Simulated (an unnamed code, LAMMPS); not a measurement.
# An extra electron or hole in glassy 32SiO2-44B2O3-12CaO-12K2O (mol %) (128 atoms), part 3 of 4

Does an extra electron or hole in glassy 32SiO2-44B2O3-12CaO-12K2O (mol %) (128 atoms) stay spread out, or do the atoms trap it?

unnamed code; Kohn-Sham DFT, PBE, PAW (set soft_2), plane waves.

The cell: 11 Si, 30 B, 4 Ca, 8 K and 75 O. The quench rate of 20 K/ps far exceeds what a furnace or splat quench reaches. The network of bonds at the start is that of the classical potential that made the cell. The Brillouin zone is sampled at Γ only, in a cell whose shortest periodic width is 12 Å.

So far. Step 3 (Relaxation): The relaxation converged after 43 steps, 14.5 eV below its start, with a largest force component of 0.016 eV/Å. Step 5 (An extra electron, atoms held): An extra electron, atoms held: the energy stands 6.67 eV above that of the reference, with a moment of 0.96 μB.

### 6. An extra electron, atoms relaxed

The atoms now respond to the charge; the energy gained comes from screening by the atoms, from trapping if the charge localises, and from any strain left in the reference.

The input, input.yaml:

```yaml
crystal:
  lattice:
    - [11.93712, 0.0, 0.0]
    - [0.0, 11.93712, 0.0]
    - [0.0, 0.0, 11.93712]
  atoms:
    [... the 128 atom lines of step 4 ...]
total_charge: -1
kpoints:
  mp_grid: { grid: [1, 1, 1] }
hamiltonian:
  xc: pbe
scf:
  occupations: { method: fermi_dirac, width: 0.01 }
  lower_state_search: "off"
output:
  forces: true
magnetization:
  spin_polarized: true
  initial_magnetization: 1
relax:
  f_tol: 0.05
  max_steps: 90
```

The run is started by

```bash
$ dft run input.yaml --threads 4 --pin off --max-ram 8192MiB --backend cpu --events-out ev --progress --plain --runs-dir out
```

Numbers of over 12 decimals in the logs are rounded to 6 here.

The program printed:

```text
[...]
Crystal: 128 atoms, lattice volume = 1700.978 Å³
Basis set: ecut = 420 eV, 33131 PW (Γ), exchange–correlation on 160×160×160 points (8 copies of the dense FFT grid, shifted against one another)
Bands: 477, of which v1, the nominal top of the filled ones, is band 349 counted from 1 (348 counted from 0)
Symmetry: 1 space group operations
[...]
k-points: 1
[...]
Starting moments: Σ|m| = 1 μB on 128 of 128 sites
[...]
SCF iter   1: F=—  HF=-73973.370521 eV  |F-HF|=—  |Δ(HF+E_count)|=         —  Δρ=4.61e-2 (↑4.61e-2 ↓4.53e-2)  dr2=1.69e2  dr2_m=1.77e-1  M=1.000 μB ∫|m|=1.037 μB  β_m=1.00  ethr=3.10e-3  ⟨swp⟩=12.0  Hψ=5034  notcnv=0  defer=206
[...]
SCF iter  17: F=-73919.667785 eV  HF=-73919.667785 eV  |F-HF|=5.94e-7  |Δ(HF+E_count)|=   7.53e-6  Δρ=3.53e-6 (↑3.53e-6 ↓2.78e-6)  dr2=1.77e-6  dr2_m=1.84e-8  M=0.959 μB ∫|m|=0.975 μB  ethr=3.16e-9  ⟨swp⟩=1.0  Hψ=2236  notcnv=0
SCF 1 converged in 17 iterations: F = -73919.667785 eV  dr2 = 1.77e-6
[...]
relax step   1: F+E_penalty+E_count = -73919.66778477 eV  Δ(F+E_penalty+E_count) = +0.000e0 eV  max|allowed force component| = 3.306e-1 eV/Å  Δτ_max = 0.0000 Å  (17 SCF iters, dr2 threshold 6.25e-5 eV, accepted)
[... from here on, the SCF cycles and remarks between the steps are left out ...]
relax step   2: F+E_penalty+E_count = -73919.79118940 eV  Δ(F+E_penalty+E_count) = -1.234e-1 eV  max|allowed force component| = 2.046e-1 eV/Å  Δτ_max = 0.1918 Å  (9 SCF iters, dr2 threshold 6.83e-6 eV, accepted)
relax step   3: F+E_penalty+E_count = -73919.82121313 eV  Δ(F+E_penalty+E_count) = -3.002e-2 eV  max|allowed force component| = 1.709e-1 eV/Å  Δτ_max = 0.0919 Å  (7 SCF iters, dr2 threshold 2.62e-6 eV, accepted)
relax step   4: F+E_penalty+E_count = -73919.83335963 eV  Δ(F+E_penalty+E_count) = -1.215e-2 eV  max|allowed force component| = 1.610e-1 eV/Å  Δτ_max = 0.0906 Å  (6 SCF iters, dr2 threshold 1.12e-5 eV, accepted)
relax step   5: F+E_penalty+E_count = -73919.84415392 eV  Δ(F+E_penalty+E_count) = -1.079e-2 eV  max|allowed force component| = 1.236e-1 eV/Å  Δτ_max = 0.2000 Å  (7 SCF iters, dr2 threshold 1.81e-5 eV, accepted)
relax step   6: F+E_penalty+E_count = -73919.85241257 eV  Δ(F+E_penalty+E_count) = -8.259e-3 eV  max|allowed force component| = 5.616e-2 eV/Å  Δτ_max = 0.0285 Å  (5 SCF iters, dr2 threshold 8.99e-6 eV, accepted)
relax step   7: F+E_penalty+E_count = -73919.84039747 eV  Δ(F+E_penalty+E_count) = +1.202e-2 eV  max|allowed force component| = 1.347e-1 eV/Å  Δτ_max = 0.2000 Å  (10 SCF iters, rejected (line search))
relax step   8: F+E_penalty+E_count = -73919.86118199 eV  Δ(F+E_penalty+E_count) = -8.769e-3 eV  max|allowed force component| = 4.894e-2 eV/Å  Δτ_max = 0.0975 Å  (10 SCF iters, accepted)
relax step   9: F+E_penalty+E_count = -73919.86259512 eV  Δ(F+E_penalty+E_count) = -1.413e-3 eV  max|allowed force component| = 1.742e-1 eV/Å  Δτ_max = 0.0994 Å  (9 SCF iters, accepted)
relax step  10: F+E_penalty+E_count = -73919.86611342 eV  Δ(F+E_penalty+E_count) = -3.518e-3 eV  max|allowed force component| = 4.450e-2 eV/Å  Δτ_max = 0.0441 Å  (5 SCF iters, dr2 threshold 2.31e-5 eV, accepted)
relax step  11: F+E_penalty+E_count = -73919.86611459 eV  Δ(F+E_penalty+E_count) = -1.164e-6 eV  max|allowed force component| = 4.456e-2 eV/Å  Δτ_max = 0.0000 Å  (5 SCF iters, accepted)
SCF converged after 5 iterations
Magnetization: 1.0000 μB (349.0000 up, 348.0000 down)
Absolute magnetization: 1.0121 μB (∫|ρ↑−ρ↓|, with the PAW one-centre terms)
[...]
Per-site moments (μB) at R_I (Å): [(0.00045746, 0.658027), (0.000105913, 0.650410), (0.00018481, 0.662370), (0.000134321, 0.665512), (0.000115736, [...]
Free energy (F): -73919.866115 eV
[...]
Internal energy: -73919.866110 eV  (E = F + TS)
E sigma→0 (E₀):  -73919.866112 eV
Entropy (-TS):   -0.000004 eV (-0.000 meV/atom)
Fermi energy:    6.368640 eV
[...]
--- Forces (eV/Å), atoms counted from 1 ---
  atom   1  Si     0.01140849     0.01629493     0.01669270
  atom   2  Si     0.00606500     0.00438254     0.00446244
  atom   3  Si    -0.01991575    -0.00626321     0.01533698
  atom   4  Si     0.01630797     0.00820375     0.00696765
  atom   5  Si    -0.01954468     0.01931498    -0.02508065
  atom   6  Si     0.00184531     0.00801373     0.00163022
  atom   7  Si     0.00470106     0.00778954    -0.00909765
  atom   8  Si    -0.01009148     0.00436305    -0.03941094
  atom   9  Si    -0.01282185     0.00927460     0.00034951
  atom  10  Si    -0.00215353     0.00723703     0.00811539
  atom  11  Si     0.01827648    -0.00216542    -0.00748623
  atom  12  B      0.00010206    -0.00780800     0.02164499
  atom  13  B      0.03452958    -0.00329470     0.00055595
  atom  14  B     -0.00139950    -0.00828876     0.00661701
[...]
atom 127  O      0.00793941     0.00249211     0.01312404
  atom 128  O     -0.01196282     0.00450418    -0.00454874
  max |Σ_I F_I| component: 5.23e-5 eV/Å
--- Relaxed structure (11 steps of the walk, 10 accepted, 0 SCFs on fresh bases) ---
  F+E_penalty+E_count = -73919.86611459 eV   max|allowed force component| = 4.456e-2 eV/Å
  atoms:
    - { symbol: Si, position: [0.421787, 0.737748, 0.777791] }
    - { symbol: Si, position: [0.617144, 0.114575, 0.058269] }
    - { symbol: Si, position: [0.617112, 0.142181, 0.449118] }
    - { symbol: Si, position: [0.568854, 0.658215, 0.431033] }
[...]
- { symbol: O, position: [0.923860, 0.499898, 0.432901] }
```

Wall time 6.1 min (4 threads of Arm Neoverse V2, shared host); peak memory 4.2 GiB.

The relaxation converged after 11 steps, 0.198 eV below its start, with a largest force component of 0.045 eV/Å.

An extra electron, atoms relaxed: the energy stands 6.47 eV above that of the reference, with a moment of 1.00 μB.

### 7. An extra electron, levels at the relaxed geometry

A single point at the new geometry gives levels and spin density.

The input, input.yaml:

```yaml
crystal:
  lattice:
    - [11.93712, 0.0, 0.0]
    - [0.0, 11.93712, 0.0]
    - [0.0, 0.0, 11.93712]
  atoms:
    - { symbol: Si, position: [0.42179, 0.73775, 0.77779] }
    - { symbol: Si, position: [0.61714, 0.11457, 0.05827] }
    - { symbol: Si, position: [0.61711, 0.14218, 0.44912] }
    - { symbol: Si, position: [0.56885, 0.65821, 0.43103] }
    - { symbol: Si, position: [0.28087, 0.17334, 0.98903] }
    - { symbol: Si, position: [0.56381, 0.46955, 0.04636] }
    [... 116 atom lines left out ...]
    - { symbol: O, position: [0.83269, 0.32074, 0.37547] }
    - { symbol: O, position: [0.52883, 0.17584, 0.13504] }
    - { symbol: O, position: [0.00702, 0.82216, 0.20123] }
    - { symbol: O, position: [0.01384, 0.01151, 0.12284] }
    - { symbol: O, position: [0.36771, 0.09126, 0.91595] }
    - { symbol: O, position: [0.92386, 0.4999, 0.4329] }
total_charge: -1
kpoints:
  mp_grid: { grid: [1, 1, 1] }
hamiltonian:
  xc: pbe
scf:
  occupations: { method: fermi_dirac, width: 0.01 }
  lower_state_search: "off"
output:
  forces: true
  stress: true
  populations: true
  dos:
    method: { smearing: { sigma: 0.08 } }
    de: 0.1
    projected: { site_lists: { B: [B], Ca: [Ca], K: [K], O: [O], Si: [Si] } }
  eigenvalues: true
  write_density: true
  write_potential: true
  volumetric_format: npy
magnetization:
  spin_polarized: true
  initial_magnetization: 1
```

The program printed:

```text
[...]
Crystal: 128 atoms, lattice volume = 1700.978 Å³
Basis set: ecut = 420 eV, 33131 PW (Γ), exchange–correlation on 160×160×160 points (8 copies of the dense FFT grid, shifted against one another)
Bands: 477, of which v1, the nominal top of the filled ones, is band 349 counted from 1 (348 counted from 0)
Symmetry: 1 space group operations
[...]
k-points: 1
[...]
Starting moments: Σ|m| = 1 μB on 128 of 128 sites
[...]
SCF iter   1: F=—  HF=-73971.777867 eV  |F-HF|=—  |Δ(HF+E_count)|=         —  Δρ=4.69e-2 (↑4.69e-2 ↓4.55e-2)  dr2=1.68e2  dr2_m=4.01e-1  M=1.000 μB ∫|m|=1.038 μB  β_m=1.00  ethr=3.10e-3  ⟨swp⟩=12.0  Hψ=4956  notcnv=0  defer=206
[...]
SCF iter  11: F=—  HF=-73919.851173 eV  |F-HF|=—  |Δ(HF+E_count)|=   1.37e-2  Δρ=4.93e-4 (↑4.93e-4 ↓4.52e-4)  dr2=1.20e-2  dr2_m=3.03e-4  M=1.000 μB ∫|m|=1.014 μB  β_m=0.75  ethr=1.16e-5  ⟨swp⟩=5.0  Hψ=1474  notcnv=0  defer=248
[...]
SCF iter  19: F=-73919.866102 eV  HF=-73919.866102 eV  |F-HF|=4.74e-8  |Δ(HF+E_count)|=   1.05e-7  Δρ=6.95e-7 (↑6.95e-7 ↓5.58e-7)  dr2=6.86e-8  dr2_m=1.08e-9  M=1.000 μB ∫|m|=1.011 μB  β_m=0.86  ethr=1.43e-11  ⟨swp⟩=21.0  Hψ=9246  notcnv=0
SCF iter  20: F=-73919.866102 eV  HF=-73919.866102 eV  |F-HF|=1.35e-8  |Δ(HF+E_count)|=   8.25e-9  Δρ=5.78e-7 (↑5.78e-7 ↓5.46e-7)  dr2=2.47e-8  dr2_m=4.11e-11  M=1.000 μB ∫|m|=1.011 μB  ethr=9.84e-12  ⟨swp⟩=7.5  Hψ=5587  notcnv=0
SCF 1 converged in 20 iterations: F = -73919.866102 eV  dr2 = 2.47e-8
[...]
SCF converged after 20 iterations
Magnetization: 1.0000 μB (349.0000 up, 348.0000 down)
Absolute magnetization: 1.0121 μB (∫|ρ↑−ρ↓|, with the PAW one-centre terms)
[...]
Per-site moments (μB) at R_I (Å): [(0.000457601, 0.658050), (0.000105926, 0.650392), (0.000184886, 0.662374), (0.000134479, 0.665469), (0.000115742, [...]
Free energy (F): -73919.866102 eV
[...]
Internal energy: -73919.866098 eV  (E = F + TS)
E sigma→0 (E₀):  -73919.866100 eV
Entropy (-TS):   -0.000004 eV (-0.000 meV/atom)
Fermi energy:    6.368808 eV
[...]
Σ components = -73919.866102   (vs F -73919.866102, Δ=0.00e0)
--- Forces (eV/Å), atoms counted from 1 ---
  atom   1  Si     0.00822294     0.01743760     0.01678668
  atom   2  Si     0.00758548     0.00526707     0.00304560
  atom   3  Si    -0.01738486    -0.00517961     0.01580299
  atom   4  Si     0.01741308     0.01182842     0.01067413
[...]
atom 128  O     -0.01215492     0.00513787    -0.00337974
  max |Σ_I F_I| component: 7.80e-5 eV/Å
--- Stress (GPa, compression-positive) ---
       -1.157486      -0.449547       0.677403
       -0.449545      -1.902789       0.108537
        0.677404       0.108527      -1.178909
  P = ⅓ Tr σ = -1.4131 GPa (-14.131 kbar)
--- Band table (eV) ---
[...]
--- Löwdin populations: 128 sites ---
  site symbol       q [e]    m [muB]
     0     Si      2.3449     0.0014
     1     Si      2.2642     0.0001
     2     Si      2.2386     0.0006
[...]
127      O      6.5076     0.0006
  spilling = 0.010071 (of n_electrons = 697.000000)
```

The job ended after 99 s (4 threads; peak memory 4.2 GiB).

An extra electron, levels at the relaxed geometry: the energy stands 6.47 eV above that of the reference, with a moment of 1.00 μB.

The levels nearest the highest filled one (over half full), pooled over k-points and spins:

| level less the highest filled one (eV) | occupation |
| --- | --- |
| -3.19 | 1 |
| -2.91 | 1 |
| -2.90 | 1 |
| 0 | 1 |
| 0.218 | 0 |
| 0.939 | 0 |
| 1.06 | 0 |
| 1.32 | 0 |

Spin density in the ab plane at fractional z = 0.429, with atoms of Si and B and Ca and O within 0.2 Å of it.

Ten even steps from '0' (-0.07 × 1e-3 e/Å³) to '9' (2.36 × 1e-3 e/Å³), each cell a mean:
```
1000000000000000000000111111111111
1110000000000000000000011111111111
1220000000000000000000000111111111
1110000000000000000000000000111111
1000000000000000001000000000111111
1100000000000000001000000000111111
2210000000000000000000000000111112
3210210000000000000000000000111112
1101840000000000000000000000011111
0000100000000000000000000000000000
0000000000000000000000000000000000
0000000000000000000000000000000330
0000100000000000000000000000000000
0000000000021000000000000000000000
0000000000022000000000000000000000
0000000000000000000000000000000000
0000000100000000000000000000100000
1100011100000000000000000000000011
1110111100143000000000000000000111
1100111000397100000000000000000001
0000001000011000000000000000000000
0000000000000000131001110000001100
0000000000000000131001111100000000
0100000000000000000001111111111000
```
Columns run along a (11.9 Å), rows up along b (11.9 Å). Atoms in or near the plane, at fractional coordinates: Si at (0.57, 0.66), B at (0.09, 0.90), Ca at (0.12, 0.44), O at (0.35, 0.42), O at (0.34, 0.19), O at (0.50, 0.07), O at (0.14, 0.63), O at (0.92, 0.50).

### 8. Neutral at the geometry of the electron

The neutral cell at the new geometry gives the energy of that geometry without the charge.

The input, input.yaml:

```yaml
crystal:
  lattice:
    - [11.93712, 0.0, 0.0]
    - [0.0, 11.93712, 0.0]
    - [0.0, 0.0, 11.93712]
  atoms:
    [... the 128 atom lines of step 7 ...]
kpoints:
  mp_grid: { grid: [1, 1, 1] }
hamiltonian:
  xc: pbe
scf:
  occupations: { method: fixed }
output:
  forces: true
  stress: true
  populations: true
  dos:
    method: { smearing: { sigma: 0.08 } }
    de: 0.1
    projected: { site_lists: { B: [B], Ca: [Ca], K: [K], O: [O], Si: [Si] } }
  eigenvalues: true
```

The program printed:

```text
[...]
Crystal: 128 atoms, lattice volume = 1700.978 Å³
Basis set: ecut = 420 eV, 33131 PW (Γ), exchange–correlation on 160×160×160 points (8 copies of the dense FFT grid, shifted against one another)
Bands: 476, of which v1, the nominal top of the filled ones, is band 348 counted from 1 (347 counted from 0)
Symmetry: 1 space group operations
[...]
k-points: 1
[...]
SCF iter   1: F=—  HF=-73926.031947 eV  |F-HF|=—  |Δ(HF+E_count)|=         —  Δρ=2.74e-3  dr2=1.57e-1  ethr=1.77e-3  ⟨swp⟩=5.0  Hψ=1718  notcnv=0  defer=126
[...]
SCF iter   9: F=—  HF=-73926.039521 eV  |F-HF|=—  |Δ(HF+E_count)|=   7.50e-7  Δρ=3.45e-6  dr2=2.68e-7  ethr=4.52e-10  ⟨swp⟩=2.0  Hψ=638  notcnv=0  defer=126
SCF iter  10: F=-73926.039521 eV  HF=-73926.039521 eV  |F-HF|=5.07e-8  |Δ(HF+E_count)|=   2.39e-8  Δρ=2.24e-6  dr2=7.67e-8  ethr=1.44e-11  ⟨swp⟩=20.0  Hψ=3831  notcnv=0
SCF 1 converged in 10 iterations: F = -73926.039521 eV  dr2 = 7.67e-8
[...]
SCF converged after 10 iterations
Free energy (F): -73926.039521 eV
[...]
Internal energy: -73926.039521 eV  (E = F + TS)
E sigma→0 (E₀):  -73926.039521 eV
Fermi energy:    3.424762 eV
[...]
Σ components = -73926.039521   (vs F -73926.039521, Δ=0.00e0)
--- Forces (eV/Å), atoms counted from 1 ---
  atom   1  Si     0.12803402    -0.19152913     0.02292953
  atom   2  Si    -0.21377187     0.06379469     0.30936304
  atom   3  Si    -0.20435344     0.14485845    -0.17247539
  atom   4  Si    -0.04722325    -0.06214618    -0.12048757
[...]
atom 128  O      0.01488462     0.02962005     0.10351829
  max |Σ_I F_I| component: 3.23e-5 eV/Å
--- Stress (GPa, compression-positive) ---
       -0.954476      -0.422074       0.600134
       -0.422072      -1.614580       0.100491
        0.600135       0.100480      -1.211334
  P = ⅓ Tr σ = -1.2601 GPa (-12.601 kbar)
--- Band table (eV) ---
[...]
--- Löwdin populations: 128 sites ---
  site symbol       q [e]
     0     Si      2.3377
     1     Si      2.2649
     2     Si      2.2344
[...]
127      O      6.5039
  spilling = 0.009940 (of n_electrons = 696.000000)
```

Run time: 31 s. Hardware: 4 threads; peak memory 2.5 GiB; 2 min of CPU time.

Neutral at the geometry of the electron: the energy stands 0.297 eV above that of the reference.

(Continued in part 4 of 4.)

[Logs are printed without paths, hosts, clocks, repeated set-up lines and the standing remarks that a program may print on its own settings, such as how far it seeks lower states.]

[Hosts, paths, dates, database ids (printed as entryN), source tags and the programs' standing remarks are cut or masked in the printed files.]
